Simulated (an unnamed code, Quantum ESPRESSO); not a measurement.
# Tuning the work function of Mo(100), part 3 of 7

Aim: how a monolayer of each of several elements shifts the work function of Mo(100).

Quantum ESPRESSO 7.5; plane-wave DFT, PBE, GBRV ultrasoft pseudopotentials; geometry by the unnamed code with PAW datasets.

So far. Step 3 (Ground state, clean face): The run needed 32 iterations to bring the estimated error under 1e-07 Ry; the largest force on any atom, held or free, is 1.16 eV/Å. Step 3 (Ground state, clean face): Inside the slab this potential holds the local part of the pseudopotentials, which can be repulsive at the nuclei; only its value in the vacuum has a meaning of its own.

## (4) Projected density of states, clean face

projwfc.x splits the states by atom and orbital; the spilling says how much the atomic basis misses.

clean.pdos.in reads:

```
&projwfc
  prefix = 'clean.esm'
  outdir = './out'
  filpdos = 'clean.pdos'
  Emin = -11.944
  Emax = 0.056
  DeltaE = 0.1
  ngauss = 0
  degauss = 0.01
/
```

Launch:

```bash
$ OMP_NUM_THREADS=1 mpirun -n 4 projwfc.x -in clean.pdos.in > clean.pdos.out
```

Numbers of over 12 decimals in the logs are rounded to 6 here.

What it wrote:

```text
[banner, memory and clock lines left out]
Program PROJWFC v.7.5 starts

          URL

     ./out/clean.esm.save/

     IMPORTANT: XC functional enforced from input :
     Exchange-correlation= PBE
                           (   1   4   3   4   0   0   0)
     Any further DFT definition will be discarded
     Please, verify this is what you really want

     negative rho (up, down):  4.491E-03 0.000E+00

     Gaussian broadening (read from input): ngauss,degauss=   0    0.010000

     Calling projwave ....
     one sub-group per band group will be used

     linear algebra parallelized on   4 procs

  Problem Sizes
  natomwfc =           65
  nx       =           33
  nbnd     =           42
  nkstot   =           15
  npwx     =         1677
  nkb      =           90

     Atomic states used for projection
     (read from pseudopotential files):

     state #   1: atom   1 (Mo ), wfc  1 (l=0 m= 1)
     state #   2: atom   1 (Mo ), wfc  2 (l=1 m= 1)
     state #   3: atom   1 (Mo ), wfc  2 (l=1 m= 2)
     state #   4: atom   1 (Mo ), wfc  2 (l=1 m= 3)
     state #   5: atom   1 (Mo ), wfc  3 (l=2 m= 1)
     state #   6: atom   1 (Mo ), wfc  3 (l=2 m= 2)
     state #   7: atom   1 (Mo ), wfc  3 (l=2 m= 3)
     state #   8: atom   1 (Mo ), wfc  3 (l=2 m= 4)
     state #   9: atom   1 (Mo ), wfc  3 (l=2 m= 5)
     state #  10: atom   1 (Mo ), wfc  4 (l=0 m= 1)
     state #  11: atom   1 (Mo ), wfc  5 (l=1 m= 1)
     state #  12: atom   1 (Mo ), wfc  5 (l=1 m= 2)
     state #  13: atom   1 (Mo ), wfc  5 (l=1 m= 3)
     state #  14: atom   2 (Mo ), wfc  1 (l=0 m= 1)
     state #  15: atom   2 (Mo ), wfc  2 (l=1 m= 1)
     state #  16: atom   2 (Mo ), wfc  2 (l=1 m= 2)
     state #  17: atom   2 (Mo ), wfc  2 (l=1 m= 3)
     state #  18: atom   2 (Mo ), wfc  3 (l=2 m= 1)
     state #  19: atom   2 (Mo ), wfc  3 (l=2 m= 2)
     state #  20: atom   2 (Mo ), wfc  3 (l=2 m= 3)
     state #  21: atom   2 (Mo ), wfc  3 (l=2 m= 4)
     state #  22: atom   2 (Mo ), wfc  3 (l=2 m= 5)
     state #  23: atom   2 (Mo ), wfc  4 (l=0 m= 1)
     state #  24: atom   2 (Mo ), wfc  5 (l=1 m= 1)
     state #  25: atom   2 (Mo ), wfc  5 (l=1 m= 2)
     state #  26: atom   2 (Mo ), wfc  5 (l=1 m= 3)
     state #  27: atom   3 (Mo ), wfc  1 (l=0 m= 1)
     state #  28: atom   3 (Mo ), wfc  2 (l=1 m= 1)
     state #  29: atom   3 (Mo ), wfc  2 (l=1 m= 2)
     state #  30: atom   3 (Mo ), wfc  2 (l=1 m= 3)
     state #  31: atom   3 (Mo ), wfc  3 (l=2 m= 1)
     state #  32: atom   3 (Mo ), wfc  3 (l=2 m= 2)
     state #  33: atom   3 (Mo ), wfc  3 (l=2 m= 3)
     state #  34: atom   3 (Mo ), wfc  3 (l=2 m= 4)
     state #  35: atom   3 (Mo ), wfc  3 (l=2 m= 5)
     state #  36: atom   3 (Mo ), wfc  4 (l=0 m= 1)
     state #  37: atom   3 (Mo ), wfc  5 (l=1 m= 1)
     state #  38: atom   3 (Mo ), wfc  5 (l=1 m= 2)
     state #  39: atom   3 (Mo ), wfc  5 (l=1 m= 3)
     state #  40: atom   4 (Mo ), wfc  1 (l=0 m= 1)
     state #  41: atom   4 (Mo ), wfc  2 (l=1 m= 1)
     state #  42: atom   4 (Mo ), wfc  2 (l=1 m= 2)
     state #  43: atom   4 (Mo ), wfc  2 (l=1 m= 3)
     state #  44: atom   4 (Mo ), wfc  3 (l=2 m= 1)
     state #  45: atom   4 (Mo ), wfc  3 (l=2 m= 2)
     state #  46: atom   4 (Mo ), wfc  3 (l=2 m= 3)
     state #  47: atom   4 (Mo ), wfc  3 (l=2 m= 4)
     state #  48: atom   4 (Mo ), wfc  3 (l=2 m= 5)
     state #  49: atom   4 (Mo ), wfc  4 (l=0 m= 1)
     state #  50: atom   4 (Mo ), wfc  5 (l=1 m= 1)
     state #  51: atom   4 (Mo ), wfc  5 (l=1 m= 2)
     state #  52: atom   4 (Mo ), wfc  5 (l=1 m= 3)
     state #  53: atom   5 (Mo ), wfc  1 (l=0 m= 1)
     state #  54: atom   5 (Mo ), wfc  2 (l=1 m= 1)
     state #  55: atom   5 (Mo ), wfc  2 (l=1 m= 2)
     state #  56: atom   5 (Mo ), wfc  2 (l=1 m= 3)
     state #  57: atom   5 (Mo ), wfc  3 (l=2 m= 1)
     state #  58: atom   5 (Mo ), wfc  3 (l=2 m= 2)
     state #  59: atom   5 (Mo ), wfc  3 (l=2 m= 3)
     state #  60: atom   5 (Mo ), wfc  3 (l=2 m= 4)
     state #  61: atom   5 (Mo ), wfc  3 (l=2 m= 5)
     state #  62: atom   5 (Mo ), wfc  4 (l=0 m= 1)
     state #  63: atom   5 (Mo ), wfc  5 (l=1 m= 1)
     state #  64: atom   5 (Mo ), wfc  5 (l=1 m= 2)
     state #  65: atom   5 (Mo ), wfc  5 (l=1 m= 3)

[... projections of each state ...]
Lowdin Charges:

     Atom #   1: total charge =  13.9182, s =  2.3146,
     Atom #   1: total charge =  13.9182, p =  6.6976, pz=  2.1645, px=  2.2665, py=  2.2665,
     Atom #   1: total charge =  13.9182, d =  4.9061, dz2=  0.8283, dxz=  1.0608, dyz=  1.0608, dx2-y2=  0.9481, dxy=  1.0080,
     Atom #   2: total charge =  14.0571, s =  2.2519,
     Atom #   2: total charge =  14.0571, p =  6.9683, pz=  2.3351, px=  2.3166, py=  2.3166,
     Atom #   2: total charge =  14.0571, d =  4.8368, dz2=  0.7956, dxz=  1.1066, dyz=  1.1066, dx2-y2=  0.7533, dxy=  1.0747,
     Atom #   3: total charge =  13.9662, s =  2.2309,
     Atom #   3: total charge =  13.9662, p =  6.9144, pz=  2.3103, px=  2.3021, py=  2.3021,
     Atom #   3: total charge =  13.9662, d =  4.8210, dz2=  0.8214, dxz=  1.0451, dyz=  1.0451, dx2-y2=  0.8513, dxy=  1.0580,
     Atom #   4: total charge =  14.0613, s =  2.2479,
     Atom #   4: total charge =  14.0613, p =  6.9522, pz=  2.3324, px=  2.3099, py=  2.3099,
     Atom #   4: total charge =  14.0613, d =  4.8612, dz2=  0.7862, dxz=  1.1151, dyz=  1.1151, dx2-y2=  0.7647, dxy=  1.0801,
     Atom #   5: total charge =  13.9242, s =  2.2983,
     Atom #   5: total charge =  13.9242, p =  6.6846, pz=  2.1520, px=  2.2663, py=  2.2663,
     Atom #   5: total charge =  13.9242, d =  4.9413, dz2=  0.8548, dxz=  1.0531, dyz=  1.0531, dx2-y2=  0.8876, dxy=  1.0928,
     Spilling Parameter:   0.0010

Note: The following floating-point exceptions are signalling: IEEE_DIVIDE_BY_ZERO IEEE_UNDERFLOW_FLAG
Note: The following floating-point exceptions are signalling: IEEE_DIVIDE_BY_ZERO IEEE_UNDERFLOW_FLAG
Note: The following floating-point exceptions are signalling: IEEE_DIVIDE_BY_ZERO IEEE_UNDERFLOW_FLAG
Note: The following floating-point exceptions are signalling: IEEE_DIVIDE_BY_ZERO IEEE_UNDERFLOW_FLAG
```

Numbers from this step:

* spilling of the projection: 0.001

Projected DOS an atom over height of the atomic layer and energy from the Fermi level. Columns are the atomic layers from the bottom up.

Values in states/eV, 22 rows by 5 columns, each cell a mean:
```
1.96 1.07 1.34 0.90 1.35
1.71 0.67 1.08 0.57 1.46
2.18 0.53 0.86 0.47 1.82
2.07 0.48 0.59 0.50 2.05
1.75 0.74 0.39 0.63 1.58
1.41 1.01 0.89 0.92 1.25
1.37 1.25 1.31 1.14 1.43
1.35 1.26 1.06 1.15 1.23
1.45 1.55 1.21 1.48 1.26
1.08 1.80 1.35 1.93 1.28
1.19 1.92 1.68 1.88 1.10
0.82 1.42 1.64 1.53 1.08
0.36 0.92 1.13 0.91 0.48
0.43 1.20 1.73 1.36 0.56
0.16 0.42 0.62 0.53 0.24
0.06 0.16 0.22 0.17 0.07
0.03 0.06 0.08 0.06 0.03
0.04 0.09 0.11 0.09 0.05
0.01 0.02 0.02 0.02 0.01
0.00 0.00 0.00 0.00 0.00
0.00 0.00 0.00 0.00 0.00
0.00 0.00 0.00 0.00 0.00
```
Columns: height of the atomic layer (Å) from -3.09 to 3.09 (not evenly spaced); rows upwards: energy from the Fermi level (eV) from -8.00 to 1.10.

The atomic orbitals miss 0.1 % of the occupied states; for empty states the projections can miss much more.

## (5) Geometry from the unnamed code, Cu overlayer

Level of this step: plane-wave DFT, PBE, unnamed-code PAW (unnamed code).

System of this step: Mo(100), 5 layers, one monolayer of Cu on hollow sites. The cell holds 6 atoms: 5 Mo and 1 Cu. Cell: a = 3.150 Å, b = 3.150 Å, c = 25.300 Å, α = 90.0°, β = 90.0°, γ = 90.0°. It derives from Mo. Vacuum lies along c.

input.yaml reads:

```yaml
crystal:
  lattice:
    - [3.15, 0.0, 0.0]
    - [0.0, 3.15, 0.0]
    - [0.0, 0.0, 25.3]
  atoms:
    - { symbol: Mo, position: [0.0, 0.0, 0.3280632411] }
    - { symbol: Mo, position: [0.5, 0.5, 0.3903162055] }
    - { symbol: Mo, position: [0.0, 0.0, 0.45256917] }
    - { symbol: Mo, position: [0.5, 0.5, 0.5148221344] }
    - { symbol: Mo, position: [0.0, 0.0, 0.5770750988] }
    - { symbol: Cu, position: [0.5, 0.5, 0.6479832423] }
kpoints:
  mp_grid: { grid: [8, 8, 1] }
hamiltonian:
  xc: pbe
scf:
  occupations: { method: fermi_dirac, width: 0.1 }
  convergence: { dr2_threshold: 1.0e-08 }
efield:
  axis: 3
  dipole_correction: true
  ramp_position: 0.97
  ramp_width: 0.04
relax:
  f_tol: 0.01
  constraints: [{ sites: [0, 1, 2] }]
output:
  write_potential: true
  write_density: true
  volumetric_format: npy
```

Launch:

```bash
$ dft run input.yaml --threads 4 --pin off --max-ram 8192MiB --backend cpu --events-out ev --progress --plain --runs-dir out
```

What it wrote:

```text
[...]
Crystal: 6 atoms, lattice volume = 251.039 Å³
Basis set: ecut = 420 eV, 4957 PW (Γ), exchange–correlation on 48×48×360 points (8 copies of the dense FFT grid, shifted against one another)
Bands: 54, of which v1, the nominal top of the filled ones, is band 45 counted from 1 (44 counted from 0)
Symmetry: 8 space group operations
[...]
atoms:
    - { symbol: Mo, position: [0.0, 0.0, 0.3280632411] }
    - { symbol: Mo, position: [0.500000, 0.500000, 0.3903162055] }
    - { symbol: Mo, position: [0.0, 0.0, 0.452569] }
    - { symbol: Mo, position: [0.500000, 0.500000, 0.515161] }
    - { symbol: Mo, position: [-4.1108968104226345e-18, 0, 0.574441] }
    - { symbol: Cu, position: [0.500000, 0.500000, 0.631098] }
[key lines of the parts left out:]
SCF converged after 7 iterations
Free energy (F): -31401.556856 eV
Fermi energy:    4.624155 eV
Dipole field:    D = -0.027353 V/Å  (p = -0.037948 e·Å, saw-weighted, corrected)
Work function:   Φ+ = 4.6628 eV   Φ− = 3.9707 eV
```

Wall time 20 s (4 threads); peak memory 0.69 GiB; 80 s of CPU time.

Step by step:

```
step  energy less that of the first step (eV)  largest force component (eV/Å)
   1                                   0.0000                          1.0438
   2                                  -0.1712                          0.5753
   3                                  -0.2374                          0.1175
   4                                  -0.2393                          0.0118
   5                                  -0.2393                          0.0019
```

Forces are held to the 8 operations that the run works with; a distortion that breaks them can't arise in this run.

The atoms that moved most (Å):

```csv
atom,dx,dy,dz,length
Cu6,0.000,0.000,-0.427,0.427
Mo5,0.000,0.000,-0.067,0.067
Mo4,0.000,0.000,0.009,0.009
```

Final coordinates:

```xyz
6
Lattice="3.1500 0.0000 0.0000 0.0000 3.1500 0.0000 0.0000 0.0000 25.3000" Properties=species:S:1:pos:R:3
Mo    0.0000    0.0000    8.3000
Mo    1.5750    1.5750    9.8750
Mo    0.0000    0.0000   11.4500
Mo    1.5750    1.5750   13.0336
Mo    0.0000    0.0000   14.5334
Cu    1.5750    1.5750   15.9668
```

The relaxation lowers the energy by 40 meV an atom. Held were the atoms numbered 1, 2 and 3; the forces quoted are those on the free ones.

Read from the output:

| Quantity | Value |
| --- | --- |
| free energy | -31401.5569 eV |
| energy at zero smearing | -31401.4551 eV |
| smearing term TS | 0.2034 eV |
| Fermi energy | 4.624 eV |
| work function of the upper face | 4.663 eV |
| work function of the lower face | 3.971 eV |
| dipole along the normal | -0.03795 e·Å |

## (6) SCF with pw.x, Cu overlayer

Level of this step: plane-wave DFT, PBE, GBRV ultrasoft pseudopotentials (Quantum ESPRESSO 7.5).

Cu.esm.in reads:

```
&control
  prefix = 'Cu.esm'
  outdir = './out'
  pseudo_dir = './pseudo'
  calculation = 'scf'
  tprnfor = .true.
/
&system
  ibrav = 0
  nat = 6
  ntyp = 2
  ecutwfc = 40
  ecutrho = 200
  occupations = 'smearing'
  smearing = 'mv'
  degauss = 0.02
  assume_isolated = 'esm'
  esm_bc = 'bc1'
/
&electrons
  conv_thr = 1e-07
  mixing_beta = 0.4
  electron_maxstep = 120
  mixing_mode = 'local-TF'
/
ATOMIC_SPECIES
  Mo  95.9500  mo_pbe_v1.uspp.F.UPF
  Cu  63.5460  cu_pbe_v1.2.uspp.F.UPF
CELL_PARAMETERS angstrom
  3.15000000000000 0.00000000000000 0.00000000000000
  0.00000000000000 3.15000000000000 0.00000000000000
  0.00000000000000 0.00000000000000 25.30000000000000
ATOMIC_POSITIONS crystal
  Mo  0.000000000000 0.000000000000 -0.151517587008
  Mo  0.500000000000 0.500000000000 -0.089264622608
  Mo  0.000000000000 0.000000000000 -0.027011658108
  Mo  0.500000000000 0.500000000000 0.035579863209
  Mo  -0.000000000000 0.000000000000 0.094859891244
  Cu  0.500000000000 0.500000000000 0.151517587008
K_POINTS automatic
  8 8 1 0 0 0
```

Launch:

```bash
$ OMP_NUM_THREADS=1 mpirun -n 4 pw.x -nk 4 -in Cu.esm.in > Cu.esm.out
```

What it wrote:

```text
[banner, memory and clock lines left out]
Program PWSCF v.7.5 starts

          URL

     Message from routine setup:
     using ibrav=0 with symmetry is DISCOURAGED, use correct ibrav instead

     G-vector sticks info

     bravais-lattice index     =            0
     lattice parameter (alat)  =       5.9526  a.u.
     unit-cell volume          =    1694.0968 (a.u.)^3
     number of atoms/cell      =            6
     number of atomic types    =            2
     number of electrons       =        89.00
     number of Kohn-Sham states=           54
     kinetic-energy cutoff     =      40.0000  Ry
     charge density cutoff     =     200.0000  Ry
     scf convergence threshold =      1.0E-07
     mixing beta               =       0.4000
     number of iterations used =            8  local-TF  mixing
     Exchange-correlation= SLA  PW   PBE  PBE
                           (   1   4   3   4   0   0   0)

     Effective Screening Medium Method
     Boundary Conditions: Vacuum-Slab-Vacuum
     total charge in unit cell        =   0.0000
     grid points for fit at edges     =        4

     celldm(1)=   5.952637  celldm(2)=   0.000000  celldm(3)=   0.000000
     celldm(4)=   0.000000  celldm(5)=   0.000000  celldm(6)=   0.000000

     crystal axes: (cart. coord. in units of alat)
               a(1) = (   1.000000   0.000000   0.000000 )
               a(2) = (   0.000000   1.000000   0.000000 )
               a(3) = (   0.000000   0.000000   8.031746 )

     reciprocal axes: (cart. coord. in units 2 pi/alat)
               b(1) = (  1.000000  0.000000  0.000000 )
               b(2) = (  0.000000  1.000000  0.000000 )
               b(3) = (  0.000000  0.000000  0.124506 )

     PseudoPot. # 1 for Mo read from file:
     ./pseudo/mo_pbe_v1.uspp.F.UPF
     Pseudo is Ultrasoft + core correction, Zval = 14.0
     Generated by new atomic code, or converted to UPF format
     Using radial grid of  889 points,  6 beta functions with:
                l(1) =   0
                l(2) =   0
                l(3) =   1
                l(4) =   1
                l(5) =   2
                l(6) =   2
     Q(r) pseudized with  6 coefficients,  rinner =    1.000   1.000   1.000
                                                       1.000   1.000

     PseudoPot. # 2 for Cu read from file:
     ./pseudo/cu_pbe_v1.2.uspp.F.UPF
     Pseudo is Ultrasoft + core correction, Zval = 19.0
     Generated by new atomic code, or converted to UPF format
     Using radial grid of  867 points,  6 beta functions with:
                l(1) =   0
                l(2) =   0
                l(3) =   1
                l(4) =   1
                l(5) =   2
                l(6) =   2
     Q(r) pseudized with  8 coefficients,  rinner =    1.150   1.150   1.150
                                                       1.150   1.150

[...]
estimated scf accuracy    <       0.39576075 Ry

     iteration #112     ecut=    40.00 Ry     beta= 0.40
     Davidson diagonalization with overlap
     ethr =  3.22E-04,  avg # of iterations =  2.7

     negative rho (up, down):  1.259E-02 0.000E+00

     total energy              =   -1100.20157405 Ry
     estimated scf accuracy    <       0.06904073 Ry

     iteration #113     ecut=    40.00 Ry     beta= 0.40
     Davidson diagonalization with overlap
     ethr =  7.76E-05,  avg # of iterations = 11.0

     negative rho (up, down):  5.962E-03 0.000E+00

     total energy              =   -1100.22356318 Ry
     estimated scf accuracy    <       0.04223605 Ry

     iteration #114     ecut=    40.00 Ry     beta= 0.40
     Davidson diagonalization with overlap
     ethr =  4.75E-05,  avg # of iterations =  1.8

     negative rho (up, down):  5.591E-03 0.000E+00

     total energy              =   -1100.22600645 Ry
     estimated scf accuracy    <       0.23834805 Ry

     iteration #115     ecut=    40.00 Ry     beta= 0.40
     Davidson diagonalization with overlap
     ethr =  4.75E-05,  avg # of iterations =  1.1

     negative rho (up, down):  4.894E-03 0.000E+00

     total energy              =   -1100.22370069 Ry
     estimated scf accuracy    <       0.22663642 Ry

     iteration #116     ecut=    40.00 Ry     beta= 0.40
     Davidson diagonalization with overlap
     ethr =  4.75E-05,  avg # of iterations =  1.0

     negative rho (up, down):  3.400E-03 0.000E+00

     total energy              =   -1100.22216683 Ry
     estimated scf accuracy    <       0.10588499 Ry

     iteration #117     ecut=    40.00 Ry     beta= 0.40
     Davidson diagonalization with overlap
     ethr =  4.75E-05,  avg # of iterations =  1.0

     negative rho (up, down):  7.985E-04 0.000E+00

     total energy              =   -1100.21683353 Ry
     estimated scf accuracy    <       0.01120322 Ry

     iteration #118     ecut=    40.00 Ry     beta= 0.40
     Davidson diagonalization with overlap
     c_bands:  2 eigenvalues not converged
     ethr =  1.26E-05,  avg # of iterations = 15.4

     negative rho (up, down):  2.442E-04 0.000E+00

     total energy              =   -1100.21127174 Ry
     estimated scf accuracy    <       0.02292257 Ry

     iteration #119     ecut=    40.00 Ry     beta= 0.40
     Davidson diagonalization with overlap
     ethr =  1.26E-05,  avg # of iterations =  4.1

     negative rho (up, down):  2.972E-04 0.000E+00

     total energy              =   -1100.20693271 Ry
     estimated scf accuracy    <       0.01445910 Ry

     iteration #120     ecut=    40.00 Ry     beta= 0.40
     Davidson diagonalization with overlap
     ethr =  1.26E-05,  avg # of iterations =  1.1

     negative rho (up, down):  1.650E-03 0.000E+00

     total energy              =   -1100.19895304 Ry
     estimated scf accuracy    <       0.01858318 Ry

     End of self-consistent calculation

     convergence NOT achieved after 120 iterations: stopping

     XML data file, charge density

Note: The following floating-point exceptions are signalling: IEEE_DIVIDE_BY_ZERO IEEE_UNDERFLOW_FLAG
Note: The following floating-point exceptions are signalling: IEEE_DIVIDE_BY_ZERO IEEE_UNDERFLOW_FLAG
Note: The following floating-point exceptions are signalling: IEEE_DIVIDE_BY_ZERO IEEE_UNDERFLOW_FLAG
Note: The following floating-point exceptions are signalling: IEEE_DIVIDE_BY_ZERO IEEE_UNDERFLOW_FLAG
```

The run ended without convergence. The estimated SCF accuracy went from 2.41e+03 Ry in the first cycle kept to 0.0112 Ry at best and 0.0186 Ry in the last.

More iterations help only where the error still falls; otherwise the mixing, the start or the set-up has to change.

(Part 3 of 7 ends here.)

[Logs are printed without paths, hosts, clocks, repeated set-up lines and the standing remarks that a program may print on its own settings, such as how far it seeks lower states.]

[Hosts, paths, dates, database ids (printed as entryN), source tags and the programs' standing remarks are cut or masked in the printed files.]

[Maps of the electrostatic potential energy from the unnamed code leave out the sawtooth potential of an applied field or a dipole correction, so their vacuum need not be flat; planar profiles and work functions include it.]
